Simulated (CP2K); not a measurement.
# NEXAFS of 3-methoxypyridine from linear-response TDDFT, part 2 of 2

Aim: the absorption lines of gas-phase 3-methoxypyridine (C K edge), atom by atom, and how they depend on functional, basis and the core-level correction.

CP2K 2026.2; core excitations of 3-methoxypyridine by linear-response TDDFT with core-valence separation.

So far. Step 2 (Relaxing the start structure): The optimisation converged. Bond lengths (Å): C1–O2 1.434, O2–C3 1.370, C3–C4 1.399, C3–C8 1.409, C4–C5 1.399, C5–C6 1.393, C6–N7 1.349, N7–C8 1.334, C–H 1.088 to 1.102.

## (4) GW2X correction, C K edge

Level of this step: core excitations by linear-response TDDFT with core-valence separation, all-electron GAPW, PBEh(45%), GW2X correction of the core level (CP2K).

Changed: GW2X switched on. The orbitals of the earlier run with this functional and basis are copied in, so most of the SCF is skipped.

The input, run.inp:

```
&GLOBAL
  PROJECT mol
  RUN_TYPE ENERGY
  PRINT_LEVEL LOW
  PREFERRED_DIAG_LIBRARY SCALAPACK
&END GLOBAL
&FORCE_EVAL
  &DFT
    BASIS_SET_FILE_NAME EMSL_BASIS_SETS
    POTENTIAL_FILE_NAME POTENTIAL
    AUTO_BASIS RI_XAS MEDIUM
    CHARGE 0
    &MGRID
      CUTOFF 300
      REL_CUTOFF 50
      NGRIDS 5
    &END MGRID
    &QS
      METHOD GAPW
    &END QS
    &POISSON
      PERIODIC NONE
      PSOLVER WAVELET
    &END POISSON
    &SCF
      SCF_GUESS RESTART
      EPS_SCF 1.0E-07
      MAX_SCF 60
    &END SCF
    &XC
      &XC_FUNCTIONAL
        &HYB_GGA_XC_PBEH
          _BETA 0.45
        &END HYB_GGA_XC_PBEH
      &END XC_FUNCTIONAL
      &HF
        FRACTION 0.45
        &MEMORY
          MAX_MEMORY 4800
        &END MEMORY
      &END HF
    &END XC
    &XAS_TDP
      &DONOR_STATES
        DEFINE_EXCITED BY_INDEX
        ATOM_LIST 1 3 4 5 6 8
        STATE_TYPES 1s 1s 1s 1s 1s 1s
        N_SEARCH 8
        LOCALIZE
      &END DONOR_STATES
      TAMM_DANCOFF T
      N_EXCITED 30
      GRID C 150 200
      &KERNEL
        RI_REGION 3
        &XC_FUNCTIONAL
          &HYB_GGA_XC_PBEH
            _BETA 0.45
          &END HYB_GGA_XC_PBEH
        &END XC_FUNCTIONAL
        &EXACT_EXCHANGE
          FRACTION 0.45
        &END EXACT_EXCHANGE
      &END KERNEL
      &GW2X
      &END GW2X
    &END XAS_TDP
    &LOCALIZE
    &END LOCALIZE
  &END DFT
  &SUBSYS
    &CELL
      ABC 16 16 16
      PERIODIC NONE
    &END CELL
    &TOPOLOGY
      &CENTER_COORDINATES
      &END CENTER_COORDINATES
    &END TOPOLOGY
    &COORD
      C    -2.464612   -0.548433   -0.080769
      O    -1.649163    0.628200   -0.170940
      C    -0.293255    0.458397   -0.073335
      C     0.365260   -0.762914    0.102507
      C     1.761753   -0.746211    0.187000
      C     2.437547    0.468585    0.095098
      N     1.807570    1.649545   -0.076668
      C     0.476077    1.635315   -0.159085
      H    -2.236619   -1.254297   -0.895079
      H    -2.332887   -1.050841    0.890183
      H    -3.498515   -0.201188   -0.175644
      H    -0.180232   -1.701760    0.173355
      H     2.314875   -1.675450    0.322562
      H     3.526594    0.509394    0.160297
      H    -0.034392    2.591658   -0.299481
    &END COORD
    &KIND C
      BASIS_SET aug-cc-pVDZ
      POTENTIAL ALL
    &END KIND
    &KIND O
      BASIS_SET aug-cc-pVDZ
      POTENTIAL ALL
    &END KIND
    &KIND N
      BASIS_SET aug-cc-pVDZ
      POTENTIAL ALL
    &END KIND
    &KIND H
      BASIS_SET aug-cc-pVDZ
      POTENTIAL ALL
    &END KIND
  &END SUBSYS
&END FORCE_EVAL
```

On the command line:

```sh
$ OMP_NUM_THREADS=2 cp2k.psmp -i run.inp -o run.out
```

Numbers of over 12 decimals in the logs are rounded to 6 here.

The log of the run:

```text
 [... SCF ...]
 Total energy:                                              -362.456065
 [...]
  # Start of calculations for donor state of type 1s for atom   5 of kind C
    The following localized MO(s) have been associated with the donor state(s)
    based on the overlap with the components of a minimal STO basis:
                                             Spin   MO index     overlap(sum)
                                                1          8          0.97809
    The next best overlap for spin 1 is 0.00000 for MO with index    1
    Mulliken population analysis retricted to the associated MO(s) yields:
                                                  Spin  MO index     charge
                                                     1         8      0.976
    - GW2X correction for donor MO with spin  1 and MO index    8:
                             iteration                convergence (eV)
                                     1                       11.122787
                                     2                        2.158611
                                     3                        0.030998
                                     4                        0.000006
      Final GW2X shift for this donor MO (eV):   5.793137
    Calculations done:
    First singlet XAS excitation energy (eV):                287.207188
    Ionization potentials for XPS (GW2X):                    292.185352
  # Start of calculations for donor state of type 1s for atom   8 of kind C
    The following localized MO(s) have been associated with the donor state(s)
    based on the overlap with the components of a minimal STO basis:
                                             Spin   MO index     overlap(sum)
                                                1          5          0.98343
    The next best overlap for spin 1 is 0.00000 for MO with index    1
    Mulliken population analysis retricted to the associated MO(s) yields:
                                                  Spin  MO index     charge
                                                     1         5      0.982
    - GW2X correction for donor MO with spin  1 and MO index    5:
                             iteration                convergence (eV)
[...]
Final GW2X shift for this donor MO (eV):   5.700501
    Calculations done:
    First singlet XAS excitation energy (eV):                287.350785
    Ionization potentials for XPS (GW2X):                    292.577555
  # Computing the RI 3-center Exchange integrals for batch    2(/   3) of 2 atoms of kind: C
  # Start of calculations for donor state of type 1s for atom   4 of kind C
    The following localized MO(s) have been associated with the donor state(s)
    based on the overlap with the components of a minimal STO basis:
                                             Spin   MO index     overlap(sum)
[...]
The following localized MO(s) have been associated with the donor state(s)
    based on the overlap with the components of a minimal STO basis:
                                             Spin   MO index     overlap(sum)
[...]
The next best overlap for spin 1 is 0.00000 for MO with index    1
    Mulliken population analysis retricted to the associated MO(s) yields:
                                                  Spin  MO index     charge
[...]
- GW2X correction for donor MO with spin  1 and MO index    6:
                             iteration                convergence (eV)
[...]
Final GW2X shift for this donor MO (eV):   5.709046
    Calculations done:
    First singlet XAS excitation energy (eV):                287.642997
    Ionization potentials for XPS (GW2X):                    292.482240
  # Computing the RI 3-center Exchange integrals for batch    3(/   3) of 2 atoms of kind: C
  # Start of calculations for donor state of type 1s for atom   1 of kind C
    The following localized MO(s) have been associated with the donor state(s)
    based on the overlap with the components of a minimal STO basis:
                                             Spin   MO index     overlap(sum)
[...]
The next best overlap for spin 1 is 0.00000 for MO with index    1
    Mulliken population analysis retricted to the associated MO(s) yields:
                                                  Spin  MO index     charge
[...]
- GW2X correction for donor MO with spin  1 and MO index    4:
                             iteration                convergence (eV)
[...]
Final GW2X shift for this donor MO (eV):   6.586946
    Calculations done:
    First singlet XAS excitation energy (eV):                291.702008
    Ionization potentials for XPS (GW2X):                    294.217263
  # Start of calculations for donor state of type 1s for atom   3 of kind C
    The following localized MO(s) have been associated with the donor state(s)
    based on the overlap with the components of a minimal STO basis:
                                             Spin   MO index     overlap(sum)
                                                1          3          0.98299
    The next best overlap for spin 1 is 0.00000 for MO with index    1
    Mulliken population analysis retricted to the associated MO(s) yields:
                                                  Spin  MO index     charge
                                                     1         3      0.982
    - GW2X correction for donor MO with spin  1 and MO index    3:
                             iteration                convergence (eV)
[...]
3                        0.030478
                                     4                        0.000005
      Final GW2X shift for this donor MO (eV):   5.569266
    Calculations done:
    First singlet XAS excitation energy (eV):                288.729436
    Ionization potentials for XPS (GW2X):                    293.549445
  !===========================================================================!
  !     End of TDDFPT driven X-rays absorption spectroscopy calculations      !
  !===========================================================================!
 ENERGY| Total FORCE_EVAL ( QS ) energy [hartree]           -360.595985
```

Elapsed: 75 s, on 2 threads of Arm Neoverse V1, shared host; peak memory 4.3 GiB; 2.3 min of CPU time.

The closing ENERGY line (-360.596 Ha) differs from the SCF total energy (-362.456 Ha); it is printed after the GW2X step and isn't used here.

Against PBEh(45%) in aug-cc-pVDZ, the leading lines move by +6.58 eV (C1, to 291.70), +5.57 eV (C3, to 288.73), +5.69 eV (C4, to 287.17), +5.80 eV (C5, to 287.21), +5.71 eV (C6, to 287.64) and +5.70 eV (C8, to 287.35).

| atom | GW2X shift (eV) | core ionisation energy (eV) | leading line (eV) | term value (eV) |
| --- | --- | --- | --- | --- |
| C1 | 6.59 | 294.22 | 291.70 | 2.52 |
| C3 | 5.57 | 293.55 | 288.73 | 4.82 |
| C4 | 5.69 | 292.28 | 287.17 | 5.11 |
| C5 | 5.79 | 292.19 | 287.21 | 4.98 |
| C6 | 5.71 | 292.48 | 287.64 | 4.84 |
| C8 | 5.70 | 292.58 | 287.35 | 5.23 |

## (5) Another basis, C K edge

Changed: basis from aug-cc-pVDZ to 6-311G**.

The input, run.inp:

```
&GLOBAL
  PROJECT mol
  RUN_TYPE ENERGY
  PRINT_LEVEL LOW
  PREFERRED_DIAG_LIBRARY SCALAPACK
&END GLOBAL
&FORCE_EVAL
  &DFT
    BASIS_SET_FILE_NAME EMSL_BASIS_SETS
    POTENTIAL_FILE_NAME POTENTIAL
    AUTO_BASIS RI_XAS MEDIUM
    CHARGE 0
    &MGRID
      CUTOFF 300
      REL_CUTOFF 50
      NGRIDS 5
    &END MGRID
    &QS
      METHOD GAPW
    &END QS
    &POISSON
      PERIODIC NONE
      PSOLVER WAVELET
    &END POISSON
    &SCF
      SCF_GUESS ATOMIC
      EPS_SCF 1.0E-07
      MAX_SCF 60
    &END SCF
    &XC
      &XC_FUNCTIONAL
        &HYB_GGA_XC_PBEH
          _BETA 0.45
        &END HYB_GGA_XC_PBEH
      &END XC_FUNCTIONAL
      &HF
        FRACTION 0.45
        &MEMORY
          MAX_MEMORY 4800
        &END MEMORY
      &END HF
    &END XC
    &XAS_TDP
      &DONOR_STATES
        DEFINE_EXCITED BY_INDEX
        ATOM_LIST 1 3 4 5 6 8
        STATE_TYPES 1s 1s 1s 1s 1s 1s
        N_SEARCH 8
        LOCALIZE
      &END DONOR_STATES
      TAMM_DANCOFF T
      N_EXCITED 30
      GRID C 150 200
      &KERNEL
        RI_REGION 3
        &XC_FUNCTIONAL
          &HYB_GGA_XC_PBEH
            _BETA 0.45
          &END HYB_GGA_XC_PBEH
        &END XC_FUNCTIONAL
        &EXACT_EXCHANGE
          FRACTION 0.45
        &END EXACT_EXCHANGE
      &END KERNEL
    &END XAS_TDP
    &LOCALIZE
    &END LOCALIZE
  &END DFT
  &SUBSYS
    &CELL
      ABC 16 16 16
      PERIODIC NONE
    &END CELL
    &TOPOLOGY
      &CENTER_COORDINATES
      &END CENTER_COORDINATES
    &END TOPOLOGY
    &COORD
      C    -2.464612   -0.548433   -0.080769
      O    -1.649163    0.628200   -0.170940
      C    -0.293255    0.458397   -0.073335
      C     0.365260   -0.762914    0.102507
      C     1.761753   -0.746211    0.187000
      C     2.437547    0.468585    0.095098
      N     1.807570    1.649545   -0.076668
      C     0.476077    1.635315   -0.159085
      H    -2.236619   -1.254297   -0.895079
      H    -2.332887   -1.050841    0.890183
      H    -3.498515   -0.201188   -0.175644
      H    -0.180232   -1.701760    0.173355
      H     2.314875   -1.675450    0.322562
      H     3.526594    0.509394    0.160297
      H    -0.034392    2.591658   -0.299481
    &END COORD
    &KIND C
      BASIS_SET 6-311G**
      POTENTIAL ALL
    &END KIND
    &KIND O
      BASIS_SET 6-311G**
      POTENTIAL ALL
    &END KIND
    &KIND N
      BASIS_SET 6-311G**
      POTENTIAL ALL
    &END KIND
    &KIND H
      BASIS_SET 6-311G**
      POTENTIAL ALL
    &END KIND
  &END SUBSYS
&END FORCE_EVAL
```

The log of the run:

```text
 [... SCF ...]
 Total energy:                                              -362.489892
 [...]
  # Start of calculations for donor state of type 1s for atom   5 of kind C
    The following localized MO(s) have been associated with the donor state(s)
    based on the overlap with the components of a minimal STO basis:
                                             Spin   MO index     overlap(sum)
                                                1          8          0.99911
[...]
Mulliken population analysis retricted to the associated MO(s) yields:
                                                  Spin  MO index     charge
                                                     1         3      1.000
    Calculations done:
    First singlet XAS excitation energy (eV):                282.946473
  !===========================================================================!
  !     End of TDDFPT driven X-rays absorption spectroscopy calculations      !
  !===========================================================================!
 ENERGY| Total FORCE_EVAL ( QS ) energy [hartree]           -362.489892
```

It took 89 s on 2 threads; peak memory 2.6 GiB.

Against PBEh(45%) in aug-cc-pVDZ, the leading lines move by -0.02 eV (C1, to 285.10), -0.21 eV (C3, to 282.95), -0.24 eV (C4, to 281.24), -0.24 eV (C5, to 281.17), -0.26 eV (C6, to 281.67) and -0.24 eV (C8, to 281.41); the strength of C1's goes from 0.0382 to 0.0528. The next line of C1 over the strength cut lies 0.40 eV higher, against 0.26.

| atom | energy (eV) | states | strength, one atom |
| --- | --- | --- | --- |
| C1 (bonded to O and 3 H) | 285.10 | 1 | 0.0528 |
|  | 285.50 | 1 | 0.0060 |
|  | 285.84 | 1 | 0.0045 |
|  | 285.90 | 1 | 0.0104 |
| C3 (bonded to 2 C and O) | 282.95 | 1 | 0.0619 |
|  | 286.67 | 1 | 0.0297 |
|  | 287.60 | 1 | 0.0039 |
|  | 288.53 | 1 | 0.0031 |
| C4 (bonded to 2 C and H) | 281.24 | 1 | 0.0514 |
|  | 284.77 | 1 | 0.0205 |
|  | 287.67 | 1 | 0.0071 |
|  | 287.85 | 1 | 0.0081 |
| C5 (bonded to 2 C and H) | 281.17 | 1 | 0.0530 |
|  | 284.67 | 1 | 0.0212 |
|  | 286.48 | 1 | 0.0019 |
|  | 287.70 | 1 | 0.0090 |
| C6 (bonded to C, N and H) | 281.67 | 1 | 0.0559 |
|  | 285.48 | 1 | 0.0219 |
|  | 286.91 | 1 | 0.0037 |
|  | 288.25 | 1 | 0.0052 |
| C8 (bonded to C, N and H) | 281.41 | 1 | 0.0526 |
|  | 283.71 | 1 | 0.0023 |
|  | 285.92 | 1 | 0.0248 |
|  | 286.88 | 1 | 0.0045 |

## (6) Full TDDFT, C K edge

Changed: the Tamm–Dancoff approximation dropped. The orbitals of the earlier run with this functional and basis are copied in, so most of the SCF is skipped.

The input, run.inp:

```
&GLOBAL
  PROJECT mol
  RUN_TYPE ENERGY
  PRINT_LEVEL LOW
  PREFERRED_DIAG_LIBRARY SCALAPACK
&END GLOBAL
&FORCE_EVAL
  &DFT
    BASIS_SET_FILE_NAME EMSL_BASIS_SETS
    POTENTIAL_FILE_NAME POTENTIAL
    AUTO_BASIS RI_XAS MEDIUM
    CHARGE 0
    &MGRID
      CUTOFF 300
      REL_CUTOFF 50
      NGRIDS 5
    &END MGRID
    &QS
      METHOD GAPW
    &END QS
    &POISSON
      PERIODIC NONE
      PSOLVER WAVELET
    &END POISSON
    &SCF
      SCF_GUESS RESTART
      EPS_SCF 1.0E-07
      MAX_SCF 60
    &END SCF
    &XC
      &XC_FUNCTIONAL
        &HYB_GGA_XC_PBEH
          _BETA 0.45
        &END HYB_GGA_XC_PBEH
      &END XC_FUNCTIONAL
      &HF
        FRACTION 0.45
        &MEMORY
          MAX_MEMORY 4800
        &END MEMORY
      &END HF
    &END XC
    &XAS_TDP
      &DONOR_STATES
        DEFINE_EXCITED BY_INDEX
        ATOM_LIST 1 3 4 5 6 8
        STATE_TYPES 1s 1s 1s 1s 1s 1s
        N_SEARCH 8
        LOCALIZE
      &END DONOR_STATES
      TAMM_DANCOFF F
      N_EXCITED 30
      GRID C 150 200
      &KERNEL
        RI_REGION 3
        &XC_FUNCTIONAL
          &HYB_GGA_XC_PBEH
            _BETA 0.45
          &END HYB_GGA_XC_PBEH
        &END XC_FUNCTIONAL
        &EXACT_EXCHANGE
          FRACTION 0.45
        &END EXACT_EXCHANGE
      &END KERNEL
    &END XAS_TDP
    &LOCALIZE
    &END LOCALIZE
  &END DFT
  &SUBSYS
    &CELL
      ABC 16 16 16
      PERIODIC NONE
    &END CELL
    &TOPOLOGY
      &CENTER_COORDINATES
      &END CENTER_COORDINATES
    &END TOPOLOGY
    &COORD
      C    -2.464612   -0.548433   -0.080769
      O    -1.649163    0.628200   -0.170940
      C    -0.293255    0.458397   -0.073335
      C     0.365260   -0.762914    0.102507
      C     1.761753   -0.746211    0.187000
      C     2.437547    0.468585    0.095098
      N     1.807570    1.649545   -0.076668
      C     0.476077    1.635315   -0.159085
      H    -2.236619   -1.254297   -0.895079
      H    -2.332887   -1.050841    0.890183
      H    -3.498515   -0.201188   -0.175644
      H    -0.180232   -1.701760    0.173355
      H     2.314875   -1.675450    0.322562
      H     3.526594    0.509394    0.160297
      H    -0.034392    2.591658   -0.299481
    &END COORD
    &KIND C
      BASIS_SET aug-cc-pVDZ
      POTENTIAL ALL
    &END KIND
    &KIND O
      BASIS_SET aug-cc-pVDZ
      POTENTIAL ALL
    &END KIND
    &KIND N
      BASIS_SET aug-cc-pVDZ
      POTENTIAL ALL
    &END KIND
    &KIND H
      BASIS_SET aug-cc-pVDZ
      POTENTIAL ALL
    &END KIND
  &END SUBSYS
&END FORCE_EVAL
```

The log of the run:

```text
 [... SCF ...]
 Total energy:                                              -362.456065
 [...]
  # Start of calculations for donor state of type 1s for atom   5 of kind C
    The following localized MO(s) have been associated with the donor state(s)
    based on the overlap with the components of a minimal STO basis:
                                             Spin   MO index     overlap(sum)
                                                1          8          0.97809
[...]
Mulliken population analysis retricted to the associated MO(s) yields:
                                                  Spin  MO index     charge
                                                     1         3      0.982
    Calculations done:
    First singlet XAS excitation energy (eV):                283.159210
  !===========================================================================!
  !     End of TDDFPT driven X-rays absorption spectroscopy calculations      !
  !===========================================================================!
 ENERGY| Total FORCE_EVAL ( QS ) energy [hartree]           -362.456065
```

Elapsed: 70 s, on 2 threads; peak memory 4 GiB; 2.1 min of CPU time.

Against PBEh(45%) in aug-cc-pVDZ, the leading lines move by -0.01 eV (C1, to 285.11), 0.00 eV (C3, to 283.16), 0.00 eV (C4, to 281.48), 0.00 eV (C5, to 281.41), 0.00 eV (C6, to 281.93) and 0.00 eV (C8, to 281.65).

## (7) The C K edge level by level

```
           level  exact exchange (%)  C1 (eV)  C3 (eV)  C4 (eV)  C5 (eV)  C6 (eV)  C8 (eV)
       PBEh(45%)                  45   285.12   283.16   281.48   281.41   281.93   281.65
PBEh(45%) + GW2X                  45   291.70   288.73   287.17   287.21   287.64   287.35
```

Leading lines.

## (8) Outcome

```json
{
  "C 1s ionisation energy, PBEh(45%) + GW2X": "C1 294.22, C3 293.55, C4 292.28, C5 292.19, C6 292.48 and C8 292.58 eV",
  "C K edge, leading lines, PBEh(45%) + GW2X": "C1 291.70 eV, C3 288.73 eV, C4 287.17 eV, C5 287.21 eV, C6 287.64 eV and C8 287.35 eV"
}
```

At PBEh(45%) + GW2X the leading lines run from C4 (bonded to 2 C and H) to C1 (bonded to O and 3 H) over 4.53 eV. Not shown: PBE at the C K edge, which gave a spurious low root or one that runs against the share of exact exchange. Lines are vertical, at one geometry, with no vibrational structure. GW2X ionisation energies and lines can be off by 1 to 2 eV either way, and a good line position may hide errors that cancel. These values hold no scalar relativity, about 0.1 eV for C 1s. Rydberg lines, and the discretised continuum above threshold, depend on the basis and the box.

[Banner, clock and machine lines of the logs are left out without a mark of their own.]

[Logs are printed without paths, hosts, clocks, repeated set-up lines and the standing remarks that a program may print on its own settings, such as how far it seeks lower states.]

[Hosts, paths, dates, database ids (printed as entryN), source tags and the programs' standing remarks are cut or masked in the printed files.]
